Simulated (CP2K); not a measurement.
# Core excitations of 1,1-difluoroethylene, part 2 of 3

Where do the core excitations of 1,1-difluoroethylene lie (F K and C K edges), and which settings decide that?

CP2K 2026.2; core excitations of 1,1-difluoroethylene by linear-response TDDFT with core-valence separation.

So far. Step 2 (Relaxing the start structure): The optimisation converged. Bond lengths (Å): C1–C2 1.326, C2–F3 1.341, C2–F4 1.341, C–H 1.085. Step 4 (GW2X correction, F K edge): Against PBEh(45%) in aug-cc-pVTZ, the leading line moves by +4.40 eV, to 688.06 eV.

### Step 5. C K edge, PBEh(45%), aug-cc-pVTZ

Level of this step: core excitations by linear-response TDDFT with core-valence separation, all-electron GAPW, PBEh(45%) (CP2K).

One atom of each bonding pattern is excited: C1 (bonded to C and 2 H) and C2 (bonded to C and 2 F).

run.inp reads:

```
&GLOBAL
  PROJECT mol
  RUN_TYPE ENERGY
  PRINT_LEVEL LOW
  PREFERRED_DIAG_LIBRARY SCALAPACK
&END GLOBAL
&FORCE_EVAL
  &DFT
    BASIS_SET_FILE_NAME EMSL_BASIS_SETS
    POTENTIAL_FILE_NAME POTENTIAL
    AUTO_BASIS RI_XAS MEDIUM
    CHARGE 0
    &MGRID
      CUTOFF 300
      REL_CUTOFF 50
      NGRIDS 5
    &END MGRID
    &QS
      METHOD GAPW
    &END QS
    &POISSON
      PERIODIC NONE
      PSOLVER WAVELET
    &END POISSON
    &SCF
      SCF_GUESS RESTART
      EPS_SCF 1.0E-07
      MAX_SCF 60
    &END SCF
    &XC
      &XC_FUNCTIONAL
        &HYB_GGA_XC_PBEH
          _BETA 0.45
        &END HYB_GGA_XC_PBEH
      &END XC_FUNCTIONAL
      &HF
        FRACTION 0.45
        &MEMORY
          MAX_MEMORY 3000
        &END MEMORY
      &END HF
    &END XC
    &XAS_TDP
      &DONOR_STATES
        DEFINE_EXCITED BY_INDEX
        ATOM_LIST 1 2
        STATE_TYPES 1s 1s
        N_SEARCH 4
        LOCALIZE
      &END DONOR_STATES
      TAMM_DANCOFF T
      N_EXCITED 30
      GRID C 150 200
      &KERNEL
        RI_REGION 3
        &XC_FUNCTIONAL
          &HYB_GGA_XC_PBEH
            _BETA 0.45
          &END HYB_GGA_XC_PBEH
        &END XC_FUNCTIONAL
        &EXACT_EXCHANGE
          FRACTION 0.45
        &END EXACT_EXCHANGE
      &END KERNEL
    &END XAS_TDP
    &LOCALIZE
    &END LOCALIZE
  &END DFT
  &SUBSYS
    &CELL
      ABC 11 11 11
      PERIODIC NONE
    &END CELL
    &TOPOLOGY
      &CENTER_COORDINATES
      &END CENTER_COORDINATES
    &END TOPOLOGY
    &COORD
      C     0.736997   -0.076271   -0.035511
      C    -0.580452    0.060088    0.027215
      F    -1.466490   -0.946469   -0.004910
      F    -1.233653    1.227080    0.132189
      H     1.372087    0.802682   -0.002561
      H     1.171511   -1.067110   -0.116422
    &END COORD
    &KIND C
      BASIS_SET aug-cc-pVTZ
      POTENTIAL ALL
    &END KIND
    &KIND F
      BASIS_SET aug-cc-pVTZ
      POTENTIAL ALL
    &END KIND
    &KIND H
      BASIS_SET aug-cc-pVTZ
      POTENTIAL ALL
    &END KIND
  &END SUBSYS
&END FORCE_EVAL
```

Started as:

```bash
$ OMP_NUM_THREADS=2 cp2k.psmp -i run.inp -o run.out
```

Numbers of over 12 decimals in the logs are rounded to 6 here.

The program printed:

```text
 [... SCF ...]
 Total energy:                                              -276.898990
 [...]
  # Start of calculations for donor state of type 1s for atom   1 of kind C
    The following localized MO(s) have been associated with the donor state(s)
    based on the overlap with the components of a minimal STO basis:
                                             Spin   MO index     overlap(sum)
                                                1          4          1.00943
[...]
Mulliken population analysis retricted to the associated MO(s) yields:
                                                  Spin  MO index     charge
                                                     1         3      1.011
    Calculations done:
    First singlet XAS excitation energy (eV):                285.048918
  !===========================================================================!
  !     End of TDDFPT driven X-rays absorption spectroscopy calculations      !
  !===========================================================================!
 ENERGY| Total FORCE_EVAL ( QS ) energy [hartree]           -276.898990
```

Wall time 33 s (2 threads of Arm Neoverse V2, shared host); peak memory 2.8 GiB; 59 s of CPU time.

230 basis functions. The leading line of an atom is its first one with 35 % of the strongest within 2.5 eV of its lowest line over the strength cut. The first lines with a strength over 0.0015, states within 0.01 eV together:

| atom | energy (eV) | states | strength, one atom |
| --- | --- | --- | --- |
| C1 (bonded to C and 2 H) | 281.38 | 1 | 0.0453 |
|  | 283.98 | 1 | 0.0030 |
|  | 284.38 | 1 | 0.0229 |
|  | 285.18 | 1 | 0.0082 |
|  | 285.52 | 1 | 0.0089 |
|  | 286.08 | 1 | 0.0085 |
|  | 286.94 | 1 | 0.0016 |
| C2 (bonded to C and 2 F) | 285.05 | 1 | 0.0743 |
|  | 288.18 | 1 | 0.0694 |
|  | 288.20 | 1 | 0.0177 |
|  | 289.73 | 1 | 0.0083 |
|  | 290.52 | 1 | 0.0049 |
|  | 291.63 | 1 | 0.0061 |
|  | 291.96 | 1 | 0.0047 |

On this uncorrected scale the thresholds (GW2X ionisation energy less its shift, from the run below) lie at C1 286.2 and C2 290.8 eV; lines above them are discretised continuum.

Broadened with Gaussians of full width 0.5 eV, alike atoms added (oscillator strength per eV; rows of zeros left out):

| E (eV) | sum | C1 | C2 |
| --- | --- | --- | --- |
| 280.75 | 0.001 | 0.001 | 0.000 |
| 281.00 | 0.017 | 0.017 | 0.000 |
| 281.25 | 0.070 | 0.070 | 0.000 |
| 281.50 | 0.073 | 0.073 | 0.000 |
| 281.75 | 0.019 | 0.019 | 0.000 |
| 282.00 | 0.001 | 0.001 | 0.000 |
| 283.75 | 0.004 | 0.004 | 0.000 |
| 284.00 | 0.014 | 0.014 | 0.000 |
| 284.25 | 0.038 | 0.038 | 0.000 |
| 284.50 | 0.042 | 0.037 | 0.005 |
| 284.75 | 0.064 | 0.012 | 0.052 |
| 285.00 | 0.147 | 0.012 | 0.135 |
| 285.25 | 0.111 | 0.022 | 0.089 |
| 285.50 | 0.037 | 0.022 | 0.015 |
| 285.75 | 0.016 | 0.015 | 0.001 |
| 286.00 | 0.016 | 0.016 | 0.000 |
| 286.25 | 0.012 | 0.012 | 0.000 |
| 286.50 | 0.005 | 0.005 | 0.000 |
| 286.75 | 0.008 | 0.008 | 0.000 |
| 287.00 | 0.015 | 0.015 | 0.000 |
| 287.25 | 0.010 | 0.010 | 0.000 |
| 287.50 | 0.004 | 0.003 | 0.001 |
| 287.75 | 0.028 | 0.008 | 0.020 |
| 288.00 | 0.122 | 0.011 | 0.111 |
| 288.25 | 0.160 | 0.004 | 0.156 |
| 288.50 | 0.057 | 0.001 | 0.056 |
| 288.75 | 0.006 | 0.001 | 0.005 |
| 289.00 | 0.001 | 0.001 | 0.000 |
| 289.25 | 0.002 | 0.001 | 0.001 |
| 289.50 | 0.013 | 0.004 | 0.009 |
| 289.75 | 0.022 | 0.006 | 0.016 |
| 290.00 | 0.021 | 0.012 | 0.009 |
| 290.25 | 0.029 | 0.023 | 0.006 |
| 290.50 | 0.025 | 0.016 | 0.010 |
| 290.75 | 0.009 | 0.004 | 0.005 |
| 291.00 | 0.007 | 0.005 | 0.002 |
| 291.25 | 0.032 | 0.028 | 0.004 |
| 291.50 | 0.063 | 0.050 | 0.013 |
| 291.75 | 0.046 | 0.027 | 0.018 |
| 292.00 | 0.033 | 0.018 | 0.016 |
| 292.25 | 0.023 | 0.013 | 0.009 |
| 292.50 | 0.012 | 0.007 | 0.005 |
| 292.75 | 0.009 | 0.008 | 0.002 |
| 293.00 | 0.005 | 0.005 | 0.000 |

### Step 6. GW2X correction, C K edge

Changed: GW2X switched on. The orbitals of the earlier run with this functional and basis are copied in, so most of the SCF is skipped.

run.inp: that of step 5 with these lines changed.

```diff
@@ -64,2 +64,4 @@
       &END KERNEL
+      &GW2X
+      &END GW2X
     &END XAS_TDP
```

The program printed:

```text
 [... SCF ...]
 Total energy:                                              -276.898990
 [...]
  # Start of calculations for donor state of type 1s for atom   1 of kind C
    The following localized MO(s) have been associated with the donor state(s)
    based on the overlap with the components of a minimal STO basis:
                                             Spin   MO index     overlap(sum)
                                                1          4          1.00943
[...]
5                       -0.000503
      Final GW2X shift for this donor MO (eV):   5.243314
    Calculations done:
    First singlet XAS excitation energy (eV):                290.292231
    Ionization potentials for XPS (GW2X):                    296.075747
  !===========================================================================!
  !     End of TDDFPT driven X-rays absorption spectroscopy calculations      !
  !===========================================================================!
 ENERGY| Total FORCE_EVAL ( QS ) energy [hartree]           -275.836801
```

It took 35 s on 2 threads; peak memory 3.2 GiB.

The closing ENERGY line (-275.837 Ha) differs from the SCF total energy (-276.899 Ha); it is printed after the GW2X step and isn't used here.

Against PBEh(45%) in aug-cc-pVTZ, the leading lines move by +4.92 eV (C1, to 286.30) and +5.24 eV (C2, to 290.29).

| atom | GW2X shift (eV) | core ionisation energy (eV) | leading line (eV) | term value (eV) |
| --- | --- | --- | --- | --- |
| C1 | 4.92 | 291.15 | 286.30 | 4.85 |
| C2 | 5.24 | 296.08 | 290.29 | 5.79 |

### Step 7. Another functional, F K edge

Changed: functional from PBEh(45%) to PBE.

run.inp reads:

```
&GLOBAL
  PROJECT mol
  RUN_TYPE ENERGY
  PRINT_LEVEL LOW
  PREFERRED_DIAG_LIBRARY SCALAPACK
&END GLOBAL
&FORCE_EVAL
  &DFT
    BASIS_SET_FILE_NAME EMSL_BASIS_SETS
    POTENTIAL_FILE_NAME POTENTIAL
    AUTO_BASIS RI_XAS MEDIUM
    CHARGE 0
    &MGRID
      CUTOFF 300
      REL_CUTOFF 50
      NGRIDS 5
    &END MGRID
    &QS
      METHOD GAPW
    &END QS
    &POISSON
      PERIODIC NONE
      PSOLVER WAVELET
    &END POISSON
    &SCF
      SCF_GUESS ATOMIC
      EPS_SCF 1.0E-07
      MAX_SCF 60
    &END SCF
    &XC
      &XC_FUNCTIONAL
        &PBE
        &END PBE
      &END XC_FUNCTIONAL
    &END XC
    &XAS_TDP
      &DONOR_STATES
        DEFINE_EXCITED BY_INDEX
        ATOM_LIST 3
        STATE_TYPES 1s
        N_SEARCH 4
        LOCALIZE
      &END DONOR_STATES
      TAMM_DANCOFF T
      N_EXCITED 30
      GRID F 150 200
      &KERNEL
        RI_REGION 3
        &XC_FUNCTIONAL
          &PBE
          &END PBE
        &END XC_FUNCTIONAL
      &END KERNEL
    &END XAS_TDP
    &LOCALIZE
    &END LOCALIZE
  &END DFT
  &SUBSYS
    &CELL
      ABC 11 11 11
      PERIODIC NONE
    &END CELL
    &TOPOLOGY
      &CENTER_COORDINATES
      &END CENTER_COORDINATES
    &END TOPOLOGY
    &COORD
      C     0.736997   -0.076271   -0.035511
      C    -0.580452    0.060088    0.027215
      F    -1.466490   -0.946469   -0.004910
      F    -1.233653    1.227080    0.132189
      H     1.372087    0.802682   -0.002561
      H     1.171511   -1.067110   -0.116422
    &END COORD
    &KIND C
      BASIS_SET aug-cc-pVTZ
      POTENTIAL ALL
    &END KIND
    &KIND F
      BASIS_SET aug-cc-pVTZ
      POTENTIAL ALL
    &END KIND
    &KIND H
      BASIS_SET aug-cc-pVTZ
      POTENTIAL ALL
    &END KIND
  &END SUBSYS
&END FORCE_EVAL
```

The program printed:

```text
 [... SCF ...]
 Total energy:                                              -276.894116
 [...]
  # Start of calculations for donor state of type 1s for atom   3 of kind F
    The following localized MO(s) have been associated with the donor state(s)
    based on the overlap with the components of a minimal STO basis:
                                             Spin   MO index     overlap(sum)
                                                1          1          0.99885
    The next best overlap for spin 1 is 0.00000 for MO with index    1
    Mulliken population analysis retricted to the associated MO(s) yields:
                                                  Spin  MO index     charge
                                                     1         1      0.999
    Calculations done:
    First singlet XAS excitation energy (eV):                660.629952
  !===========================================================================!
  !     End of TDDFPT driven X-rays absorption spectroscopy calculations      !
  !===========================================================================!
 ENERGY| Total FORCE_EVAL ( QS ) energy [hartree]           -276.894116
```

Run time: 27 s. Hardware: 2 threads; peak memory 1.1 GiB; 44 s of CPU time.

Against PBEh(45%) in aug-cc-pVTZ, the leading line moves by -23.03 eV, to 660.63 eV; the strength of F3's goes from 0.0098 to 0.0055. The next line of F3 over the strength cut lies 1.93 eV higher, against 0.22.

### Step 8. Another basis, F K edge

Changed: basis from aug-cc-pVTZ to 6-31G*.

run.inp reads:

```
&GLOBAL
  PROJECT mol
  RUN_TYPE ENERGY
  PRINT_LEVEL LOW
  PREFERRED_DIAG_LIBRARY SCALAPACK
&END GLOBAL
&FORCE_EVAL
  &DFT
    BASIS_SET_FILE_NAME EMSL_BASIS_SETS
    POTENTIAL_FILE_NAME POTENTIAL
    AUTO_BASIS RI_XAS MEDIUM
    CHARGE 0
    &MGRID
      CUTOFF 300
      REL_CUTOFF 50
      NGRIDS 5
    &END MGRID
    &QS
      METHOD GAPW
    &END QS
    &POISSON
      PERIODIC NONE
      PSOLVER WAVELET
    &END POISSON
    &SCF
      SCF_GUESS ATOMIC
      EPS_SCF 1.0E-07
      MAX_SCF 60
    &END SCF
    &XC
      &XC_FUNCTIONAL
        &HYB_GGA_XC_PBEH
          _BETA 0.45
        &END HYB_GGA_XC_PBEH
      &END XC_FUNCTIONAL
      &HF
        FRACTION 0.45
        &MEMORY
          MAX_MEMORY 3000
        &END MEMORY
      &END HF
    &END XC
    &XAS_TDP
      &DONOR_STATES
        DEFINE_EXCITED BY_INDEX
        ATOM_LIST 3
        STATE_TYPES 1s
        N_SEARCH 4
        LOCALIZE
      &END DONOR_STATES
      TAMM_DANCOFF T
      N_EXCITED 30
      GRID F 150 200
      &KERNEL
        RI_REGION 3
        &XC_FUNCTIONAL
          &HYB_GGA_XC_PBEH
            _BETA 0.45
          &END HYB_GGA_XC_PBEH
        &END XC_FUNCTIONAL
        &EXACT_EXCHANGE
          FRACTION 0.45
        &END EXACT_EXCHANGE
      &END KERNEL
    &END XAS_TDP
    &LOCALIZE
    &END LOCALIZE
  &END DFT
  &SUBSYS
    &CELL
      ABC 11 11 11
      PERIODIC NONE
    &END CELL
    &TOPOLOGY
      &CENTER_COORDINATES
      &END CENTER_COORDINATES
    &END TOPOLOGY
    &COORD
      C     0.736997   -0.076271   -0.035511
      C    -0.580452    0.060088    0.027215
      F    -1.466490   -0.946469   -0.004910
      F    -1.233653    1.227080    0.132189
      H     1.372087    0.802682   -0.002561
      H     1.171511   -1.067110   -0.116422
    &END COORD
    &KIND C
      BASIS_SET 6-31G*
      POTENTIAL ALL
    &END KIND
    &KIND F
      BASIS_SET 6-31G*
      POTENTIAL ALL
    &END KIND
    &KIND H
      BASIS_SET 6-31G*
      POTENTIAL ALL
    &END KIND
  &END SUBSYS
&END FORCE_EVAL
```

The program printed:

```text
 [... SCF ...]
 Total energy:                                              -276.782745
 [...]
  # Start of calculations for donor state of type 1s for atom   3 of kind F
    The following localized MO(s) have been associated with the donor state(s)
    based on the overlap with the components of a minimal STO basis:
                                             Spin   MO index     overlap(sum)
                                                1          1          0.99890
    The next best overlap for spin 1 is 0.00000 for MO with index    1
    Mulliken population analysis retricted to the associated MO(s) yields:
                                                  Spin  MO index     charge
                                                     1         1      0.999
    Calculations done:
    First singlet XAS excitation energy (eV):                684.016144
  !===========================================================================!
  !     End of TDDFPT driven X-rays absorption spectroscopy calculations      !
  !===========================================================================!
 ENERGY| Total FORCE_EVAL ( QS ) energy [hartree]           -276.782745
```

Wall time 15 s (2 threads); peak memory 0.97 GiB.

For F3 the rule picks another line of the list in the two runs, so no shift is given.

| atom | energy (eV) | states | strength, one atom |
| --- | --- | --- | --- |
| F3 (bonded to C), 2 alike | 684.02 | 1 | 0.0095 |
|  | 684.44 | 1 | 0.0406 |
|  | 687.59 | 1 | 0.0052 |
|  | 688.97 | 1 | 0.0016 |

(Continued in part 3 of 3.)

[Banner, clock and machine lines of the logs are left out without a mark of their own.]

[Logs are printed without paths, hosts, clocks, repeated set-up lines and the standing remarks that a program may print on its own settings, such as how far it seeks lower states.]

[Hosts, paths, dates, database ids (printed as entryN), source tags and the programs' standing remarks are cut or masked in the printed files.]
